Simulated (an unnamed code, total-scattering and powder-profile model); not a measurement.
**Reading a pair distribution function**

The sample is crystalline RbBiCl6. Simulated PDF in the usual small-box form: Gaussian pair peaks weighted by bi bj/⟨b⟩² (atomic numbers for X-rays), the baseline −4πρ₀r, resolution damping and a Fourier cut at Qmax. Settings: X-ray weights (bi = Z), Uiso Bi 0.0023, Rb 0.0034, Cl 0.0039 Å², Qmax 27 Å⁻¹, Qdamp 0.045 Å⁻¹, Qbroad 0 Å⁻¹, δ₂ 2.5 Å², r up to 12.0 Å.

```text
 0.90  -0.25   1.00  -0.24   1.10  -0.29   1.20  -0.33
 1.30  -0.30   1.40  -0.41   1.50  -0.33   1.60  -0.48
 1.70  -0.39   1.80  -0.49   1.90  -0.51   2.00  -0.44
 2.10  -0.69   2.20  -0.32   2.30  -0.93   2.40   2.34
 2.50   5.81   2.60   1.26   2.70  -1.04   2.80  -0.41
 2.90  -1.01   3.00  -0.55   3.10  -0.92   3.20   0.15
 3.30   1.03   3.40   0.46   3.50   0.67   3.60   0.06
 3.70  -0.80   3.80  -0.99   3.90  -0.97   4.00  -1.04
 4.10  -1.03   4.20  -1.07   4.30  -1.11   4.40  -1.09
 4.50  -1.02   4.60  -0.29   4.70  -0.19   4.80  -0.85
 4.90  -1.09   5.00  -0.98   5.10  -1.20   5.20  -1.31
 5.30  -1.30   5.40  -1.43   5.50  -1.26   5.60  -1.39
 5.70   1.59   5.80   4.48   5.90   1.18   6.00  -1.43
 6.10  -1.19   6.20   0.05   6.30   2.06   6.40   0.28
 6.50  -0.57   6.60   4.57   6.70   5.59   6.80   0.16
 6.90  -1.70   7.00  -0.33   7.10   0.76   7.20   0.15
 7.30  -1.74   7.40  -1.64   7.50  -1.93   7.60  -1.85
 7.70  -1.79   7.80  -2.09   7.90  -1.59   8.00  -1.96
 8.10   4.53   8.20  10.02   8.30   2.72   8.40  -1.27
 8.50   3.00   8.60   3.02   8.70   0.08   8.80   0.57
 8.90   0.76   9.00  -0.50   9.10  -0.63   9.20  -1.62
 9.30  -1.84   9.40  -1.17   9.50  -1.30   9.60  -1.63
 9.70  -2.10   9.80  -2.23   9.90  -1.26  10.00   3.34
10.10   5.07  10.20   0.31  10.30  -1.32  10.40  -0.43
10.50  -1.06  10.60  -1.74  10.70  -1.21  10.80  -0.58
10.90  -1.92  11.00  -2.43  11.10  -2.26  11.20  -1.47
11.30  -0.89  11.40  -2.08  11.50   0.39  11.60   2.68
11.70   1.13  11.80   1.27
```
(pairs of r in Å and G in Å⁻²)

Q: Which pairs make the first peaks, at what distances and how many?

| maximum (Å) | G (Å⁻²) | heaviest pairs near it |
| --- | --- | --- |
| 2.49 | 5.9 | Bi–Cl 2.491 Å, 6 per Bi on average |
| 3.29 | 1.1 | Rb–Cl 3.299 Å, 6 per Rb on average |

Weights bi bj/⟨b⟩² an atom pair: Bi–Bi 8.95, Bi–Rb 3.99, Bi–Cl 1.83, Rb–Rb 1.78, Rb–Cl 0.82, Cl–Cl 0.38.

Below the shortest distance G follows −4πρ₀r with ρ₀ = 0.0206 Å⁻³, a slope of -0.259 Å⁻³. The cut at Qmax adds ripples of period 2π/Qmax = 0.23 Å.

The structure:

Space group Fm-3m (no. 225), a = 11.5786 Å.

```
site  atom       x  y  z
  4a    Bi       0  0  0
  4b    Rb     1/2  0  0
 24e    Cl  0.7849  0  0
```

A made-up structure: cell and coordinates come from a r2SCAN relaxation of a made-up starting structure.

Measured cost: 27 s on 4 threads of Arm Neoverse V2, shared host (unnamed code, cell relaxation, r2SCAN, RbBiCl6, 8 atoms, k-mesh 5×5×5, cutoff 500 eV).

[Logs are printed without paths, hosts, clocks, repeated set-up lines and the standing remarks that a program may print on its own settings, such as how far it seeks lower states.]

[A formula made up here can match a known compound.]
